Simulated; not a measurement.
**Simulated STM of V(110)-(2x2)-F, top site**

Wanted: filled- and empty-state images of V(110)-(2x2)-F, top site.

Main program and level: unnamed code; plane-wave DFT, PBE, built-in PAW, in the first sound run; inputs show where later runs differ.

Most raw output is cut from this account.

## 1. The starting structure

The cell holds 17 atoms: 16 V and 1 F. Its edges and angles: a = 5.231 Å, b = 5.231 Å, c = 25.548 Å, α = 90.0°, β = 90.0°, γ = 70.5°. Vacuum lies along c.

## 2. Relaxation

The structure is relaxed first, because levels and dipoles at a surface follow the positions of the outer atoms.

input.yaml reads:

```yaml
crystal:
  lattice:
    - [5.2307934389, 0.0, 0.0]
    - [1.743597813, 4.9316393488, 0.0]
    - [0.0, 0.0, 25.5479756333]
  atoms:
    - { symbol: V, position: [0.0, 0.0, 0.3327073785] }
    - { symbol: V, position: [0.0, 0.5, 0.3327073785] }
    - { symbol: V, position: [0.5, 0.0, 0.3327073785] }
    - { symbol: V, position: [0.5, 0.5, 0.3327073785] }
    - { symbol: V, position: [0.25, 0.25, 0.416293746] }
    - { symbol: V, position: [0.25, 0.75, 0.416293746] }
    - { symbol: V, position: [0.75, 0.25, 0.416293746] }
    - { symbol: V, position: [0.75, 0.75, 0.416293746] }
    - { symbol: V, position: [0.0, 0.0, 0.4998801135] }
    - { symbol: V, position: [0.0, 0.5, 0.4998801135] }
    - { symbol: V, position: [0.5, 0.0, 0.4998801135] }
    - { symbol: V, position: [0.5, 0.5, 0.4998801135] }
    - { symbol: V, position: [0.25, 0.25, 0.5834664809] }
    - { symbol: V, position: [0.25, 0.75, 0.5834664809] }
    - { symbol: V, position: [0.75, 0.25, 0.5834664809] }
    - { symbol: V, position: [0.75, 0.75, 0.5834664809] }
    - { symbol: F, position: [0.25, 0.25, 0.6672926215] }
kpoints:
  mp_grid: { grid: [6, 6, 1] }
hamiltonian:
  xc: pbe
scf:
  occupations: { method: fermi_dirac, width: 0.1 }
  convergence: { dr2_threshold: 1.0e-08 }
efield:
  axis: 3
  dipole_correction: true
  ramp_position: 0.97
  ramp_width: 0.06
relax:
  f_tol: 0.015
  max_steps: 90
  constraints: [{ sites: [0, 1, 2, 3, 4, 5, 6, 7] }]
output:
  write_potential: true
  write_density: true
  volumetric_format: npy
```

On the command line:

```console
$ dft run input.yaml --threads 4 --pin off --max-ram 6144MiB --backend cpu --events-out ev --progress --plain --runs-dir out
```

Elapsed: 2.1 min, on 4 threads of Intel Xeon 6975P-C (Granite Rapids), shared host; peak memory 2.2 GiB.

This run has no spin polarisation although its electron count is odd.

The steps of the relaxation:

```csv
step,energy less that of the first step (eV),largest force component (eV/Å)
1,0.0000,2.7497
2,-0.7183,2.2803
3,-0.7703,4.6373
4,-1.0675,0.1504
5,-1.0139,0.3536
6,-1.0788,0.0071
```

Relaxation step 5 was tried and not accepted.

Forces are held to the 4 operations that the run works with; a distortion that breaks them can't arise in this run.

The atoms that moved most (Å):

```csv
atom,dx,dy,dz,length
V16,0.000,0.000,-0.270,0.270
V14,0.000,0.000,-0.264,0.264
V15,0.000,0.000,-0.264,0.264
F17,0.000,0.000,-0.231,0.231
V13,0.000,0.000,0.137,0.137
V12,-0.017,-0.012,-0.049,0.053
V9,0.017,0.012,-0.049,0.053
V11,0.016,-0.022,-0.027,0.038
```

This step gave:

| Quantity | Value |
| --- | --- |
| energy at zero smearing | -47400.2738 eV |
| work function, upper face | 5.375 eV |
| work function, lower face | 4.784 eV |
| dipole along the normal | -0.08424 e·Å |
| step between the vacuum levels | 0.5909 eV |

The relaxation took 6 steps and lowered the energy by 1.1 eV; the largest force on the free atoms ends at 0.0071 eV/Å.

The work function of the upper face is 5.37 eV.

## 3. Images and spectra

This step: plane-wave DFT, PBE, built-in PAW; Tersoff-Hamann images.

In the Tersoff-Hamann model the current follows the density of the states between the Fermi level and the bias, at the tip's place. That density is a faint tail, so the mesh is dense, empty bands are added and converged tightly, and narrow windows give the spectrum.

input.yaml reads:

```yaml
crystal:
  lattice:
    - [5.2307934389, 0.0, 0.0]
    - [1.743597813, 4.9316393488, 0.0]
    - [0.0, 0.0, 25.5479756333]
  atoms:
    - { symbol: V, position: [0.0, 0.0, 0.3327073785] }
    - { symbol: V, position: [0.0, 0.5, 0.3327073785] }
    - { symbol: V, position: [0.5, 0.0, 0.3327073785] }
    - { symbol: V, position: [0.5, 0.5, 0.3327073785] }
    - { symbol: V, position: [0.25, 0.25, 0.416293746] }
    - { symbol: V, position: [0.25, 0.75, 0.416293746] }
    - { symbol: V, position: [0.75, 0.25, 0.416293746] }
    - { symbol: V, position: [0.75, 0.75, 0.416293746] }
    - { symbol: V, position: [0.002393387, 0.002393387, 0.497977278] }
    - { symbol: V, position: [-0.0045031431, 0.5045031431, 0.4988419313] }
    - { symbol: V, position: [0.5045031431, -0.0045031431, 0.4988419313] }
    - { symbol: V, position: [0.497606613, 0.497606613, 0.497977278] }
    - { symbol: V, position: [0.25, 0.25, 0.5888357044] }
    - { symbol: V, position: [0.25, 0.75, 0.573136908] }
    - { symbol: V, position: [0.75, 0.25, 0.573136908] }
    - { symbol: V, position: [0.75, 0.75, 0.5728886548] }
    - { symbol: F, position: [0.25, 0.25, 0.6582551248] }
kpoints:
  mp_grid: { grid: [12, 12, 1] }
hamiltonian:
  xc: pbe
scf:
  occupations: { method: fermi_dirac, width: 0.05 }
  convergence: { dr2_threshold: 1.0e-09 }
  n_extra_bands: 33
efield:
  axis: 3
  dipole_correction: true
  ramp_position: 0.97
  ramp_width: 0.06
output:
  band_densities:
    - { e_range: [-0.05, 0] }
    - { e_range: [-0.4, 0] }
    - { e_range: [-1.2, 0] }
    - { e_range: [0, 0.05] }
    - { e_range: [0, 0.4] }
    - { e_range: [0, 1.2] }
    - { e_range: [-2.0, -1.8] }
    - { e_range: [-1.8, -1.6] }
    - { e_range: [-1.6, -1.4] }
    - { e_range: [-1.4, -1.2] }
    - { e_range: [-1.2, -1.0] }
    - { e_range: [-1.0, -0.8] }
    - { e_range: [-0.8, -0.6] }
    - { e_range: [-0.6, -0.4] }
    - { e_range: [-0.4, -0.2] }
    - { e_range: [-0.2, 0.0] }
    - { e_range: [0.0, 0.2] }
    - { e_range: [0.2, 0.4] }
    - { e_range: [0.4, 0.6] }
    - { e_range: [0.6, 0.8] }
    - { e_range: [0.8, 1.0] }
    - { e_range: [1.0, 1.2] }
    - { e_range: [1.2, 1.4] }
    - { e_range: [1.4, 1.6] }
    - { e_range: [1.6, 1.8] }
    - { e_range: [1.8, 2.0] }
  band_residual_tolerance: 0.0001
  dos: { projected: true, e_range: [-5, 4] }
  write_potential: true
  write_density: true
  volumetric_format: npy
basis:
  ecutwfc: "600 eV"
```

Elapsed: 4.5 min, on 4 threads; peak memory 5.5 GiB.

Numbers from this step:

```yaml
energy_at_zero_smearing: -47400.3258 eV
work_function_lower_face: 4.823 eV
dipole_along_the_normal: -0.07867 e·Å
decay_constant_at_minus_0p05_v: 1.291 Å⁻¹
decay_constant_at_minus_0p4_v: 1.283 Å⁻¹
decay_constant_at_minus_1p2_v: 1.315 Å⁻¹
decay_constant_at_plus_0p05_v: 1.288 Å⁻¹
decay_constant_at_plus_0p4_v: 1.247 Å⁻¹
decay_constant_at_plus_1p2_v: 1.150 Å⁻¹
step_between_the_vacuum_levels: 0.5518 eV
```

Tip height over the top atom over a1 and a2. Constant current at the density 5.928e-08 e/Å^3, sample bias +0.05 V.

Ten even steps from '_' (3.45 Å) to '@' (3.61 Å):
```
::::::::::------------::::::::::::::::::::::::
::::........::::::::::::::::::::::----------::
::::..................::::::::::------------::
::::..__________........::::::::------------::
::::..____________....::::::::--------------::
::....____________....::::------------------::
::....____________....::::----------------::::
::......__________....::--------------::::::::
............____....::::------------::::::::::
::::::::::..........::::::----------::::::::::
::::--------::::::::::::::::----::::::::::::::
----==========----::::::::::::::::::::..::::::
--==++++****++++==----::::::::............::--
==++**########**++==--::::................::--
==++**%%%%%%%%##**++==--::....________....::--
==++##%%@@@@@@%%##**++--::..____________..::--
==++##%%@@@@@@@@%%##++==::..____________..::--
--++**%%@@@@@@@@%%##**==--....__________....--
--==**##%%@@@@@@%%##**==--::..__________....::
::--++**##%%%%%%%%##++==--::....________....::
::--==++****####****++==--::................::
::::----==++++++++++==--::::........::::::::::
::::::::----========----::::..::::::::::::::::
```
Columns: a1 from 0 to 0.978; rows upwards: a2 from 0 to 0.978.

Tip height over the top atom over a1 and a2. Constant current at the density 3.025e-07 e/Å^3, sample bias +0.4 V.

Values in Å, 12 rows by 16 columns, each cell a mean:
```
3.49 3.49 3.49 3.49 3.49 3.49 3.49 3.48 3.47 3.47 3.47 3.48 3.49 3.50 3.50 3.50
3.49 3.48 3.47 3.47 3.47 3.47 3.47 3.47 3.47 3.47 3.48 3.49 3.50 3.50 3.50 3.50
3.48 3.47 3.46 3.46 3.45 3.46 3.46 3.47 3.48 3.49 3.49 3.49 3.50 3.50 3.50 3.49
3.47 3.47 3.46 3.46 3.46 3.46 3.47 3.48 3.49 3.50 3.50 3.50 3.49 3.49 3.48 3.48
3.47 3.47 3.47 3.47 3.47 3.47 3.48 3.49 3.50 3.50 3.50 3.50 3.49 3.48 3.47 3.47
3.48 3.49 3.50 3.50 3.50 3.49 3.49 3.49 3.49 3.50 3.50 3.49 3.48 3.47 3.47 3.47
3.50 3.52 3.54 3.55 3.54 3.53 3.52 3.50 3.49 3.49 3.48 3.48 3.47 3.47 3.47 3.49
3.52 3.55 3.57 3.59 3.59 3.57 3.55 3.52 3.50 3.48 3.47 3.46 3.46 3.46 3.47 3.50
3.52 3.56 3.59 3.61 3.61 3.60 3.57 3.53 3.50 3.48 3.46 3.46 3.45 3.46 3.47 3.50
3.52 3.55 3.58 3.60 3.61 3.60 3.57 3.54 3.51 3.48 3.46 3.46 3.46 3.46 3.48 3.49
3.50 3.52 3.55 3.57 3.57 3.57 3.55 3.53 3.50 3.48 3.47 3.46 3.47 3.47 3.48 3.49
3.50 3.50 3.51 3.52 3.53 3.53 3.52 3.50 3.48 3.47 3.47 3.47 3.48 3.49 3.49 3.49
```
Columns: a1 from 0 to 0.978; rows upwards: a2 from 0 to 0.978.

Tip height over the top atom over a1 and a2. Constant current at the density 1.992e-08 e/Å^3, sample bias -0.05 V.

Ten even steps from '_' (3.35 Å) to '@' (3.70 Å):
```
----====++++++++++++====--::::........::::::--
::------==============--::::............::::::
::::--------====------::::....______......::::
::::::::------------::::....__________......::
::::::::::::::::::::::::....____________......
..::::::::::::::::::::::....______________....
..::::::::::::::::::::::....______________....
::::::----------::::::::::....____________....
::------------------::::::::....________....::
----============------::::::::............::::
--==++++++++++++====----::::::::........::::--
==++************++====----::::::::::::::::--==
++****##########**++++==----::::::::::::--====
++**##%%%%%%%%%%##**++====----::::::::----==++
**##%%%%@@@@@@%%%%##**++==----::::::::----==++
**##%%@@@@@@@@@@%%%%##**++==----::::::--====++
**##%%@@@@@@@@@@@@%%##**++==----::::::--====++
**##%%%%@@@@@@@@@@%%##**++==----::::::----==++
++**##%%@@@@@@@@@@%%##**++==----::::::----==++
++**####%%%%@@@@%%%%##**++==----::::::::----==
==++**####%%%%%%%%##****++==--::::::::::----==
====++****########****++==----::::::::::::----
--====++++********++++==----::::....::::::::--
```
Columns: a1 from 0 to 0.978; rows upwards: a2 from 0 to 0.978.

Tip height over the top atom over a1 and a2. Constant current at the density 2.067e-07 e/Å^3, sample bias -0.4 V.

Ten even steps from '0' (3.45 Å) to '9' (3.56 Å):
```
21000123445566667766542
32100012345566778877654
43210011345567888888765
54211011235677899999876
64321111235678899999876
65321111235678999999887
65421111234678999999887
65432101124567899999876
65432100113457889988876
65432100012346778887766
55443210001234567777666
55544321000123456666555
55555432100012344555555
55666653210001123333444
45677765321000112222334
34678876532100011111123
23568887653210001111112
12467888764321111110001
01346788765432221111000
00134667765443332221100
00013456665544444332210
00001234555555555544321
10000123455556666665432
```
Columns: a1 from 0 to 0.978; rows upwards: a2 from 0 to 0.978.

Density over a1 and a2. Constant height 3.5 Å over the top atom, sample bias +0.05 V.

Values in units of 1e-8 e/Å³, 12 rows by 16 columns, each cell a mean:
```
5.7 5.7 5.7 5.7 5.8 5.9 5.9 5.8 5.7 5.7 5.7 5.8 5.8 5.9 5.9 5.8
5.7 5.6 5.4 5.4 5.4 5.5 5.5 5.6 5.6 5.7 5.8 5.9 6.0 6.0 6.0 5.9
5.7 5.5 5.3 5.2 5.2 5.3 5.4 5.6 5.7 5.8 5.9 6.0 6.0 6.0 5.9 5.8
5.6 5.5 5.4 5.3 5.2 5.3 5.4 5.6 5.8 5.9 6.0 6.0 6.0 5.9 5.8 5.7
5.6 5.6 5.5 5.5 5.4 5.4 5.5 5.7 5.8 6.0 6.0 6.0 5.9 5.8 5.7 5.7
5.8 5.9 6.0 6.0 5.9 5.8 5.7 5.7 5.8 5.8 5.9 5.8 5.7 5.7 5.7 5.7
6.1 6.4 6.6 6.7 6.6 6.3 6.1 5.8 5.7 5.6 5.6 5.6 5.6 5.6 5.7 5.8
6.3 6.8 7.2 7.4 7.4 7.0 6.6 6.1 5.8 5.5 5.4 5.4 5.3 5.4 5.6 5.9
6.3 6.8 7.4 7.8 7.8 7.6 7.1 6.4 5.9 5.5 5.3 5.2 5.2 5.3 5.5 5.9
6.1 6.6 7.2 7.6 7.8 7.6 7.2 6.6 6.1 5.6 5.4 5.3 5.2 5.3 5.5 5.8
5.9 6.2 6.6 6.9 7.2 7.1 6.9 6.4 6.0 5.7 5.5 5.4 5.4 5.5 5.5 5.7
5.7 5.8 6.0 6.2 6.4 6.4 6.3 6.1 5.8 5.7 5.6 5.6 5.7 5.7 5.7 5.7
```
Columns: a1 from 0 to 0.978; rows upwards: a2 from 0 to 0.978.

Local density of states 4 A over the top atom against energy, zero at the Fermi level; values in e/(Å³ eV):

```csv
energy (eV),mean over the cell,over F (atom 17),over V (atom 13)
-1.90,2.1e-9,4.7e-9,4.7e-9
-1.70,2.2e-9,5.6e-9,5.6e-9
-1.50,3.0e-9,8.3e-9,8.3e-9
-1.30,3.6e-9,3.9e-9,3.9e-9
-1.10,9.3e-9,8.7e-9,8.7e-9
-0.90,2.5e-8,2.4e-8,2.4e-8
-0.70,4.7e-8,4.4e-8,4.4e-8
-0.50,8.0e-8,7.9e-8,7.9e-8
-0.30,1.6e-7,1.4e-7,1.4e-7
-0.10,1.2e-7,1.7e-7,1.7e-7
-0.03,1.1e-7,1.7e-7,1.7e-7
0.03,3.3e-7,4.2e-7,4.2e-7
0.10,2.2e-7,3.0e-7,3.0e-7
0.30,2.1e-7,2.5e-7,2.5e-7
0.50,8.8e-7,1.0e-6,1.0e-6
0.70,1.2e-6,1.2e-6,1.2e-6
0.90,4.2e-7,3.8e-7,3.8e-7
1.10,9.4e-7,9.1e-7,9.1e-7
1.30,5.4e-7,5.1e-7,5.1e-7
1.50,9.4e-7,7.3e-7,7.3e-7
1.70,1.0e-6,7.8e-7,7.8e-7
1.90,2.5e-6,2.1e-6,2.1e-6
```

States from -0.05 to 0 eV. The planar mean of the window's density by height over the top atom:

```csv
height over the top atom (Å),planar mean of the window's density (e/Å³)
1.50,3.8e-6
1.75,1.9e-6
2.00,1.0e-6
2.25,5.2e-7
2.50,2.7e-7
2.75,1.4e-7
3.00,7.3e-8
3.25,3.8e-8
3.50,2.0e-8
3.75,1.0e-8
4.00,5.5e-9
4.25,2.9e-9
4.50,1.5e-9
4.75,7.9e-10
5.00,4.2e-10
5.25,2.2e-10
5.50,1.2e-10
5.75,6.1e-11
6.00,3.2e-11
6.25,1.7e-11
6.50,8.4e-12
6.75,4.3e-12
7.00,2.5e-12
```

Projected DOS per atom over height of the atomic layer and energy from the Fermi level. Layers: V4 V4 V4 V4 F from below.

Values in states/eV, 22 rows by 5 columns, each cell a mean:
```
2.42 2.03 1.67 2.24 0.17
1.86 1.22 1.06 1.93 0.19
1.77 0.88 0.78 1.48 0.15
1.14 0.65 0.58 1.10 0.10
1.08 0.64 0.64 1.26 0.12
1.44 0.88 0.90 1.22 0.09
1.99 1.43 1.24 1.93 0.10
2.85 1.72 1.47 2.15 0.09
2.36 1.68 1.64 2.04 0.12
2.30 2.46 2.21 1.86 0.10
0.84 1.12 1.43 1.13 0.05
0.83 0.79 0.75 0.79 0.04
1.16 1.06 0.93 1.01 0.04
1.21 1.56 1.66 1.37 0.04
0.64 1.11 1.31 0.88 0.04
0.54 0.99 1.15 0.68 0.03
0.32 0.43 0.47 0.35 0.02
0.26 0.26 0.29 0.28 0.02
0.16 0.20 0.20 0.16 0.02
0.15 0.19 0.20 0.14 0.03
0.12 0.14 0.14 0.12 0.04
0.12 0.15 0.15 0.11 0.09
```
Columns: height of the atomic layer (Å) from 8.5 to 16.8; rows upwards: energy from the Fermi level (eV) from -4.97 to 2.03.

Band density in the ca plane at fractional y = 0.250, with atoms of V and F within 0.2 Å of it.

Values in units of 1e-2 Å⁻³, 8 rows by 16 columns, each cell a mean:
```
0.4 0.2 0.5 0.4 0.2 0.2 0.5 0.4 0.1 0.0 0.0 0.0 0.0 0.0 0.0 0.0
0.3 0.2 2.0 1.6 0.2 0.1 2.2 1.9 0.1 0.0 0.0 0.0 0.0 0.0 0.0 0.0
0.3 0.2 1.4 1.1 0.2 0.2 1.6 1.4 0.1 0.0 0.0 0.0 0.0 0.0 0.0 0.0
0.5 0.2 0.3 0.3 0.2 0.2 0.3 0.3 0.1 0.0 0.0 0.0 0.0 0.0 0.0 0.0
0.3 0.2 0.4 0.4 0.2 0.2 0.3 0.6 0.1 0.0 0.0 0.0 0.0 0.0 0.0 0.0
0.1 0.1 1.4 1.1 0.1 0.2 0.4 2.9 0.2 0.3 0.0 0.0 0.0 0.0 0.0 0.0
0.2 0.1 1.1 0.9 0.1 0.2 0.4 2.1 0.1 0.2 0.0 0.0 0.0 0.0 0.0 0.0
0.4 0.2 0.3 0.3 0.2 0.3 0.2 0.4 0.1 0.0 0.0 0.0 0.0 0.0 0.0 0.0
```
Columns run along c (16.0 Å, from fractional 0.31 to 0.94 of the cell), rows up along a (5.2 Å). Atoms in or near the plane, at fractional coordinates: V at (0.42, 0.25), V at (0.42, 0.75), V at (0.59, 0.25), V at (0.57, 0.75), F at (0.66, 0.25).

Band density in the ca plane at fractional y = 0.250, with atoms of V and F within 0.2 Å of it.

Values in Å⁻³, 8 rows by 16 columns, each cell a mean:
```
0.04 0.02 0.05 0.05 0.03 0.02 0.05 0.05 0.01 0.00 0.00 0.00 0.00 0.00 0.00 0.00
0.03 0.02 0.22 0.18 0.03 0.03 0.24 0.21 0.01 0.00 0.00 0.00 0.00 0.00 0.00 0.00
0.03 0.02 0.16 0.13 0.03 0.03 0.17 0.15 0.01 0.00 0.00 0.00 0.00 0.00 0.00 0.00
0.04 0.02 0.03 0.04 0.03 0.02 0.03 0.04 0.01 0.00 0.00 0.00 0.00 0.00 0.00 0.00
0.04 0.02 0.04 0.05 0.03 0.02 0.03 0.12 0.01 0.00 0.00 0.00 0.00 0.00 0.00 0.00
0.03 0.02 0.19 0.15 0.02 0.02 0.04 0.40 0.01 0.03 0.00 0.00 0.00 0.00 0.00 0.00
0.03 0.02 0.14 0.11 0.02 0.02 0.04 0.32 0.01 0.02 0.00 0.00 0.00 0.00 0.00 0.00
0.04 0.02 0.03 0.04 0.03 0.02 0.03 0.08 0.01 0.00 0.00 0.00 0.00 0.00 0.00 0.00
```
Columns run along c (16.0 Å, from fractional 0.31 to 0.94 of the cell), rows up along a (5.2 Å). Atoms in or near the plane, at fractional coordinates: V at (0.42, 0.25), V at (0.42, 0.75), V at (0.59, 0.25), V at (0.57, 0.75), F at (0.66, 0.25).

(Continued in part 2 of 2.)

[Logs are printed without paths, hosts, clocks, repeated set-up lines and the standing remarks that a program may print on its own settings, such as how far it seeks lower states.]

[Hosts, paths, dates, database ids (printed as entryN), source tags and the programs' standing remarks are cut or masked in the printed files.]
